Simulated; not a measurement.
# Band gap of Sb (honeycomb multilayer) from density functionals to GW

Wanted: a ladder of band gaps for Sb (honeycomb multilayer), from density functionals to G0W0.

Main program and level: unnamed code; density functionals, hybrids and G0W0, plane waves, PAW.

### Step 1. The structure

The cell holds 6 atoms: 6 Sb. Cell: a = 4.079 Å, b = 4.079 Å, c = 49.100 Å, α = 90.0°, β = 90.0°, γ = 120.0°. Regions: layer 1 (Sb-hc), 2 atoms (2 Sb); layer 2 (Sb-hc), 2 atoms (2 Sb); layer 3 (Sb-hc), 2 atoms (2 Sb). Vacuum lies along c.

The structure was relaxed with PBE-D3(BJ). The runs that relaxed it are not among those shown. Spin-orbit coupling is left out unless a step names it. The Coulomb interaction is cut off across the vacuum.

The logs state that the PAW files were generated under PBE.

### Step 2. PBE on the 6×6×1 mesh

Levels along a band path and on the mesh show where this functional puts the band edges.

This step: DFT, PBE, plane waves, PAW; PAW set soft_1.

File input.yaml:

```yaml
crystal:
  lattice:
    - [4.0788633379, 0.0, 0.0]
    - [-2.0394316689, 3.5323992692, 0.0]
    - [0.0, 0.0, 49.1]
  atoms:
    - { symbol: Sb, position: [0.3333333333, 0.6666666667, 0.4016049254] }
    - { symbol: Sb, position: [0.6666666667, 0.3333333333, 0.3681037913] }
    - { symbol: Sb, position: [0.6666666667, 0.3333333333, 0.5167586587] }
    - { symbol: Sb, position: [0.3333333333, 0.6666666667, 0.4832413413] }
    - { symbol: Sb, position: [0.3333333333, 0.6666666667, 0.6318962087] }
    - { symbol: Sb, position: [0.6666666667, 0.3333333333, 0.5983950746] }
  periodic: [true, true, false]
kpoints:
  mp_grid: { grid: [6, 6, 1] }
  band_path:
    path:
      - [0, 0, 0]
      - [0.5, 0, 0]
      - [0.3333333333333, 0.3333333333333, 0]
      - [0, 0, 0]
    npoints: 10
hamiltonian:
  xc: pbe
  pseudopotentials: { kind: paw, paw: { folder: soft_1 } }
scf:
  occupations: { method: fermi_dirac, width: 0.02 }
  n_extra_bands: 6
output:
  eigenvalues: true
  write_density: true
  write_potential: true
  elf: true
  volumetric_format: npy
```

On the command line:

```sh
> dft run input.yaml --threads 4 --pin off --max-ram 17510MiB --backend cpu --events-out ev --progress --plain --runs-dir out
```

Numbers of over 12 decimals in the logs are rounded to 6 here.

The program printed:

```text
scf.n_extra_bands = 6 over 45 filled bands (N_el = 90.0): the run solves 51 bands
Engine: dft, aarch64-unknown-linux-gnu
Pseudopotentials: kind: paw
Pseudopotential: Sb, paw, valence charge 15, recommended cutoff 420 eV (normal), soft_1/Sb.paw
Functional definition: PBE
  parameter kappa = 0.804
  parameter beta = 0.066725
  exchange = pbe_x(kappa = kappa, mu = beta*pi^2/3)
  correlation = pbe_c(beta = beta)
Crystal: 6 atoms, lattice volume = 707.441 Å³
Basis set: ecut = 420 eV, 13773 PW (Γ)
Bands: 51, of which v1, the nominal top of the filled ones, is band 45 counted from 1 (44 counted from 0)
Symmetry: 12 space group operations
Space group: P-3m1 (ITA 164), of the structure as read, at distance tolerance 8.9e-5 Å
k-points: 7 of 36
Non-local potential: Sb, projectors of the file, l = 0: 2, l = 1: 2, l = 2: 2, l = 3: 1
PAW form: soft (Blöchl's): semilocal exchange-correlation on the pseudo side does not see the compensation charge
PAW one-centre angular grid: Sb, 590 points (default); XC on 64 Gauss nodes
Initial density: superposition of atomic densities (neutral atoms: chi_scale 0, normalization atom)
Initial wavefunctions: pseudopotential atomic-orbital guess
Functional: x = pbe(κ = 0.804, μ = 0.219515), c = pbe(β = 0.066725)
iter 1 solved again at ethr=8.07e-4 eV; its pass at ethr=3.10e-3 eV (dr2=7.26e-1 eV) is discarded
SCF iter   1: F=—  HF=-38906.941196 eV  |F-HF|=—  |Δ(HF+E_count)|=         —  Δρ=9.85e-3  dr2=7.26e-1  ethr=8.07e-4  ⟨swp⟩=2.0  Hψ=2300  notcnv=0
preconditioner: auto → Resta (q_TF=auto, 1.935 Å⁻¹)  ε∞=2.2  [insulator: Δε(μ)=0.693 eV  Ē_g=6.948 eV  σ=0.020 eV  W_gap=1.00  n_scr=96 (ndim 8)  ℏωp=7.6 eV  f_vac=0.650  D(μ)=0.00/eV (n_scr^D=0)  ε∞_Penn≈2.2  vacuum switching on, ρ_ref=3.5e-3 e/Å³]
SCF iter   2: F=—  HF=-38906.869529 eV  |F-HF|=—  |Δ(HF+E_count)|=   7.17e-2  Δρ=5.43e-3  dr2=2.16e-1  ethr=8.07e-4  ⟨swp⟩=2.4  Hψ=469  notcnv=0
SCF iter   3: F=—  HF=-38906.852306 eV  |F-HF|=—  |Δ(HF+E_count)|=   1.72e-2  Δρ=6.01e-4  dr2=9.47e-3  ethr=2.39e-4  ⟨swp⟩=3.7  Hψ=672  notcnv=0
SCF iter   4: F=—  HF=-38906.854283 eV  |F-HF|=—  |Δ(HF+E_count)|=   1.98e-3  Δρ=4.93e-4  dr2=1.77e-2  ethr=1.05e-5  ⟨swp⟩=4.7  Hψ=696  notcnv=0
SCF iter   5: F=—  HF=-38906.853178 eV  |F-HF|=—  |Δ(HF+E_count)|=   1.10e-3  Δρ=8.31e-5  dr2=1.31e-4  ethr=1.05e-5  ⟨swp⟩=2.9  Hψ=507  notcnv=0  defer=2
SCF iter   6: F=—  HF=-38906.853217 eV  |F-HF|=—  |Δ(HF+E_count)|=   3.85e-5  Δρ=2.75e-5  dr2=7.06e-6  ethr=1.46e-7  ⟨swp⟩=3.7  Hψ=794  notcnv=0  defer=2
SCF iter   7: F=—  HF=-38906.853250 eV  |F-HF|=—  |Δ(HF+E_count)|=   3.32e-5  Δρ=9.66e-6  dr2=7.49e-7  ethr=7.84e-9  ⟨swp⟩=3.3  Hψ=767  notcnv=0  defer=2
SCF iter   8: F=-38906.853251 eV  HF=-38906.853251 eV  |F-HF|=1.00e-7  |Δ(HF+E_count)|=   6.84e-7  Δρ=1.90e-6  dr2=3.36e-8  ethr=1.11e-10  ⟨swp⟩=9.3  Hψ=1464  notcnv=0
SCF 1 converged in 8 iterations: F = -38906.853251 eV  dr2 = 3.36e-8
[...]
NSCF: frozen V_eff on 31 k-points
WARN: The output density's exchange-correlation potential varies sharply where the density is thin. Do not read a vacuum level from v_tot or v_xc, or from such a field of the output density. On a cell that repeats whose density bears no net charge and no dipole along the vacuum's axis use v_es (v_loc + v_h of the components); under efield.dipole_correction with no amplitude use v_es + v_field, which holds any externa [...]
SCF converged after 8 iterations
Free energy (F): -38906.853251 eV
Harris-Foulkes:  -38906.853251 eV  (|F-HF|=1.00e-7)
Internal energy: -38906.853251 eV  (E = F + TS)
E sigma→0 (E₀):  -38906.853251 eV
Fermi energy:    -4.264092 eV
--- Per-component energies (eV) ---
  E_band       = -2274.339036
  E_kinetic    = 973.848979
  E_local      = -359869.243913  (includes V_loc(G=0)·N_el)
  E_nonlocal   = 2338.363011
  E_hartree    = 178482.587502
  E_xc         = -590.428280
  E_vxc        = -540.553661  (∫ρ·V_xc dr)
  E_paw        = -27261.459506  (= ΣΔE_a)
  E_vpaw       = -2141.941424  (= ΣTr[D̂ρ^β])
  E_aug_tail   = 0.000826  (compensation charges beyond the density's cutoff)
  E_ewald      = 167019.478131
  E_smearing   = -0.000000  (= −TS)
  E_closure    = -0.000000  (closes the sum)
  Σ components = -38906.853251   (vs F -38906.853251, Δ=0.00e0)
--- Band table (eV; the first three rows and the last of 7) ---
  k-point 0: bands = [... 41 lower, -4.7491, -4.7168, -4.7168, -4.6615, -3.2774, -2.9194, -2.7075, -2.0568, ... 2 higher]
  k-point 1: bands = [... 41 lower, -5.3613, -5.3156, -5.2836, -4.6066, -3.1626, -2.9635, -2.7618, -1.6165, ... 2 higher]
  k-point 2: bands = [... 41 lower, -6.0636, -6.0317, -5.7063, -5.2710, -3.9219, -3.5077, -3.0646, -2.1113, ... 2 higher]
  k-point 6: bands = [... 41 lower, -6.6717, -6.6717, -6.3073, -6.3073, -3.7379, -3.4083, -3.0744, -1.8532, ... 2 higher]
```

It took 11 s on 4 threads of Arm Neoverse V1, shared host; peak memory 1.3 GiB; 42 s of CPU time.

Reading the cycles: dr2 is the Hartree energy of the density residual (eV), the measure of convergence; HF is the Harris–Foulkes estimate of the energy, which meets the free energy F at convergence.

This step gave:

```yaml
filled_bands: 45
gap: 0.6611 eV
valence_top_at: k = (0.067, 0.067, 0.000)
conduction_bottom_at: k = (0.000, 0.333, 0.000)
least_direct_gap: 1.100 eV
cell_height: 49.10 Å
thickness_between_outer_atoms: 12.95 Å
ionisation_potential_top_face: 4.583 eV
electron_affinity_top_face: 3.922 eV
```

Over mesh and path the gap is 0.661 eV, from k = (0.067, 0.067, 0.000) to k = (0.000, 0.333, 0.000). The least direct gap found is 1.100 eV, at k = (0.250, 0.000, 0.000). The program's warnings for this run: xc potential rough in thin density.

### Step 3. PBE+SOC on the 6×6×1 mesh

This run has two-component orbitals with spin-orbit coupling.

This step: DFT, PBE with spin-orbit coupling, plane waves, PAW; PAW set soft_1.

input.yaml, the sections that differ from step 2:

```yaml
kpoints:
  mp_grid: { grid: [6, 6, 1] }
  band_path:
    path:
      - [0.0, 0.0, 0.0]
      - [0.5, 0.0, 0.0]
      - [0.3333333333, 0.3333333333, 0.0]
      - [0.0666666667, 0.0666666667, 0.0]
      - [0.0, 0.3333333333, 0.0]
      - [0.25, 0.0, 0.0]
    npoints: 1
hamiltonian:
  xc: pbe
  pseudopotentials: { kind: paw_fr, paw: { folder: soft_1 } }
scf:
  occupations: { method: fermi_dirac, width: 0.02 }
  n_extra_bands: 12
magnetization:
  noncollinear: true
  spin_orbit: true
# crystal, output: as in step 2
```

The program printed:

```text
[...]
non-collinear run that drives no moment, with spin-orbit: no starting moment large enough to seed its density (crystal.atoms[].spin), no starting occupations that ask for one, no magnetisation constraint and no magnetic field, so the semilocal B_xc is pinned to zero
Crystal: 6 atoms, lattice volume = 707.441 Å³
Basis set: ecut = 420 eV, 13773 PW (Γ)
Bands: 102, of which v1, the nominal top of the filled ones, is band 90 counted from 1 (89 counted from 0)
Symmetry: 12 space group operations + 12 with time reversal
[...]
k-points: 7 of 36
Projection manifold: j_resolved (fully-relativistic pseudo-atomic orbitals)
[...]
SCF iter   1: F=—  HF=-38921.412202 eV  |F-HF|=—  |Δ(HF+E_count)|=         —  Δρ=9.76e-3  dr2=7.23e-1  dr2_m=0.00e0 (ungated)  ethr=7.96e-4  |M|=0.00e0 ∫|m|=0.00e0 μB  |m|>n=0.0e0 m-floor=0.0e0 τ_xc=0.0e0  β_m=0.30  ⟨swp⟩=2.0  Hψ=2541  notcnv=0
[...]
site 2: m = (+0.0000, +0.0000, +0.0000) μB, |m| = 0.0000 μB  (R = 1.19 Å)
  site 3: m = (+0.0000, +0.0000, +0.0000) μB, |m| = 0.0000 μB  (R = 1.19 Å)
  site 4: m = (+0.0000, +0.0000, +0.0000) μB, |m| = 0.0000 μB  (R = 1.18 Å)
  site 5: m = (+0.0000, +0.0000, +0.0000) μB, |m| = 0.0000 μB  (R = 1.18 Å)
Free energy (F): -38921.324537 eV
[...]
Internal energy: -38921.324537 eV  (E = F + TS)
E sigma→0 (E₀):  -38921.324537 eV
Entropy (-TS):   -0.000000 eV (-0.000 meV/atom)
Fermi energy:    -4.193441 eV
[...]
--- Band table (eV; the first three rows and the last of 7) ---
  k-point 0: bands = [... 86 lower, -4.4706, -4.4706, -4.4416, -4.4416, -3.3221, -3.3221, -2.9934, -2.9934, ... 8 higher]
  k-point 1: bands = [... 86 lower, -5.1291, -5.1291, -4.5510, -4.5510, -3.1920, -3.1920, -2.9956, -2.9956, ... 8 higher]
  k-point 2: bands = [... 86 lower, -5.6212, -5.6212, -5.2316, -5.2316, -3.9170, -3.9170, -3.5071, -3.5071, ... 8 higher]
  k-point 6: bands = [... 86 lower, -6.4144, -6.4144, -6.2165, -6.2165, -3.7343, -3.7343, -3.4075, -3.4075, ... 8 higher]
[key lines of the parts left out:]
SCF converged after 9 iterations
Magnetization: |M| = 0.0000 μB,  M = (+0.0000, +0.0000, +0.0000) μB
```

Wall time 72 s (4 threads); peak memory 3.7 GiB.

Numbers from this step:

* gap: 0.5246 eV
* valence top at: Γ
* conduction bottom at: k = (0.000, 0.333, 0.000)
* least direct gap: 1.062 eV
* cell height: 49.10 Å
* thickness between outer atoms: 12.95 Å
* ionisation potential (top face): 4.441 eV
* electron affinity (top face): 3.917 eV

Over mesh and listed points the gap is 0.525 eV, from k = Γ to k = (0.000, 0.333, 0.000). The least direct gap found is 1.062 eV, at k = (0.250, 0.000, 0.000). PBE+SOC against PBE: 0.525 − 0.661 = −0.136 eV. Mesh, set of files and cutoff are the same, but the valence top lies at another k point, so this need not be the shift of one pair of states. The spin-orbit run sees mesh and listed points alone, so its gap is an upper bound: the coupling can move an edge off these points, and the change over the zone, its sign included where it is small, is not known. The program's warnings for this run: xc potential rough in thin density.

### Step 4. HSE06 on the 3×3×1 mesh

HSE06 mixes in a quarter of exact exchange at short range.

This step: DFT, HSE06, plane waves, PAW; PAW set soft_1.

Edit input.yaml of step 3 so:

```diff
@@ -14,3 +14,3 @@
 kpoints:
-  mp_grid: { grid: [6, 6, 1] }
+  mp_grid: { grid: [3, 3, 1] }
   band_path:
@@ -25,15 +25,8 @@
 hamiltonian:
-  xc: pbe
-  pseudopotentials: { kind: paw_fr, paw: { folder: soft_1 } }
+  xc: hse06
+  pseudopotentials: { kind: paw, paw: { folder: soft_1 } }
 scf:
-  occupations: { method: fermi_dirac, width: 0.02 }
-  n_extra_bands: 12
-magnetization:
-  noncollinear: true
-  spin_orbit: true
+  occupations: { method: fixed }
+  n_extra_bands: 6
 output:
   eigenvalues: true
-  write_density: true
-  write_potential: true
-  elf: true
-  volumetric_format: npy
```

The program printed:

```text
[...]
davidson cushion auto → on  (no smearing: the cushion is to keep the highest requested band from converging to the state above it; pin scf.eigensolver.cushion to override)
Crystal: 6 atoms, lattice volume = 707.441 Å³
Basis set: ecut = 420 eV, 13773 PW (Γ)
Bands: 51, of which v1, the nominal top of the filled ones, is band 45 counted from 1 (44 counted from 0)
Symmetry: 12 space group operations
[...]
k-points: 3 of 9
[...]
Internal energy: -38931.293360 eV  (E = F + TS)
E sigma→0 (E₀):  -38931.293360 eV
Fermi energy:    -4.787439 eV
[...]
--- Band table (eV) ---
  k-point 0: bands = [... 41 lower, -5.0151, -4.9828, -4.9828, -4.7874, -2.8094, -2.4424, -2.2085, -1.6628, ... 2 higher]
  k-point 1: bands = [... 41 lower, -6.4414, -6.4092, -5.9832, -5.4790, -3.6466, -3.1999, -2.7280, -1.7167, ... 2 higher]
  k-point 2: bands = [... 41 lower, -7.0760, -7.0760, -6.6499, -6.6499, -3.4852, -3.1216, -2.7563, -1.4616, ... 2 higher]
  the weakly bound empty levels are not read free of the cell's end (exact_exchange)
[key lines of the parts left out:]
Free energy (F): -38931.293360 eV
```

Run time: 2.8 min. Hardware: 4 threads; peak memory 6 GiB.

Numbers from this step:

```yaml
gap: 1.082 eV
valence_top_at: k = (0.067, 0.067, 0.000)
conduction_bottom_at: k = (0.000, 0.333, 0.000)
least_direct_gap: 1.572 eV
ionisation_potential_top_face: 4.729 eV
electron_affinity_top_face: 3.646 eV
exact_exchange_fraction: 0.25
```

Over mesh and listed points the gap is 1.082 eV, from k = (0.067, 0.067, 0.000) to k = (0.000, 0.333, 0.000). The least direct gap found is 1.572 eV, at k = (0.250, 0.000, 0.000). On the 3×3×1 mesh alone the same run gives 1.141 eV, so that mesh misses an edge of HSE06: 1.141 − 1.082 = +0.059 eV. HSE06 against PBE: 1.082 − 0.661 = +0.421 eV. The runs also differ in mesh (6×6×1 and 3×3×1), so how much of this comes from the functional alone is not known.

### Step 5. G0W0@PBE, 3×3×1 mesh, 841 empty bands, screening to 65 eV, PAW set soft_1 files

G0W0 replaces the xc potential by a self-energy built once from the orbitals of the start. Levels are corrected in the window of bands that the input names, at points of the mesh.

This step: G0W0 on PBE, plane waves, PAW; PAW set soft_1.

Edit input.yaml of step 4 so:

```diff
@@ -15,13 +15,4 @@
   mp_grid: { grid: [3, 3, 1] }
-  band_path:
-    path:
-      - [0.0, 0.0, 0.0]
-      - [0.5, 0.0, 0.0]
-      - [0.3333333333, 0.3333333333, 0.0]
-      - [0.0666666667, 0.0666666667, 0.0]
-      - [0.0, 0.3333333333, 0.0]
-      - [0.25, 0.0, 0.0]
-    npoints: 1
 hamiltonian:
-  xc: hse06
+  xc: pbe
   pseudopotentials: { kind: paw, paw: { folder: soft_1 } }
@@ -29,4 +20,8 @@
   occupations: { method: fixed }
-  n_extra_bands: 6
-output:
-  eigenvalues: true
+  convergence: { dr2_threshold: 1.0e-10 }
+gw:
+  n_empty_bands: 841
+  ecut_chi: 65.0
+  qp_bands: [v2, c2]
+  qp_kpoints: band_edges
+  screening: { model: contour_deformation }
```

The program printed:

```text
[...]
Crystal: 6 atoms, lattice volume = 707.441 Å³
Basis set: ecut = 420 eV, 13773 PW (Γ)
Bands: 54, of which v1, the nominal top of the filled ones, is band 45 counted from 1 (44 counted from 0)
Symmetry: 12 space group operations
[...]
k-points: 3 of 9
[...]
1    46     -3.7577    -7.3105    -3.2375   -10.4668  0.7401    -3.8388    -3.8390  root
     1    47     -3.3390    -7.3962    -3.4197   -10.8433  0.7283    -3.3115    -3.3116  root
     2    44     -6.1407   -14.2305     1.5007   -12.5479  0.7029    -6.3238    -6.3227  root
     2    45     -6.1407   -14.2305     1.5007   -12.5479  0.7029    -6.3238    -6.3227  root
     2    46     -3.5721    -6.5318    -3.2517    -9.7124  0.7353    -3.6430    -3.6432  root
     2    47     -3.2358    -6.7512    -3.3578   -10.1026  0.7213    -3.2421    -3.2421  root
[key lines of the parts left out:]
SCF converged after 12 iterations
Free energy (F): -38905.752658 eV
Fermi energy:    -4.511340 eV
```

Run time: 3.9 min. Hardware: 4 threads; peak memory 6.6 GiB.

Numbers from this step:

```
bands summed                                    : 886
plane waves in the screening matrix             : 875
G0W0 gap over the corrected points              : 0.6040 eV
k of the valence top                            : 0, 0, 0
k of the conduction bottom                      : 0, 0.3333, 0
starting gap on the mesh                        : 0.7536 eV
Z at the valence top                            : 0.7319
Z at the conduction bottom                      : 0.7401
least direct G0W0 gap over the corrected points : 1.349 eV
```

Over all 3 irreducible mesh points the G0W0 gap is 0.604 eV, from k = Γ to k = (0.000, 0.333, 0.000). The PBE gap of this run on the mesh is 0.754 eV. The two states that bound the G0W0 gap lie that far apart at the start, so the correction of the gap is 0.604 − 0.754 = −0.150 eV.

(Part 1 of 2 ends here.)

[Paths, hosts, dates, memory and timing lines, banners, echoed tables and standing remarks are left out of the program output.]

[Logs are printed without paths, hosts, clocks, repeated set-up lines and the standing remarks that a program may print on its own settings, such as how far it seeks lower states.]

[Runs of the session that timed out or met a known fault of the program may be left out.]

[Cells called generated may have been cut or substituted from an entry of the Crystallography Open Database or the Materials Project.]

[Hosts, paths, dates, database ids (printed as entryN), source tags and the programs' standing remarks are cut or masked in the printed files.]
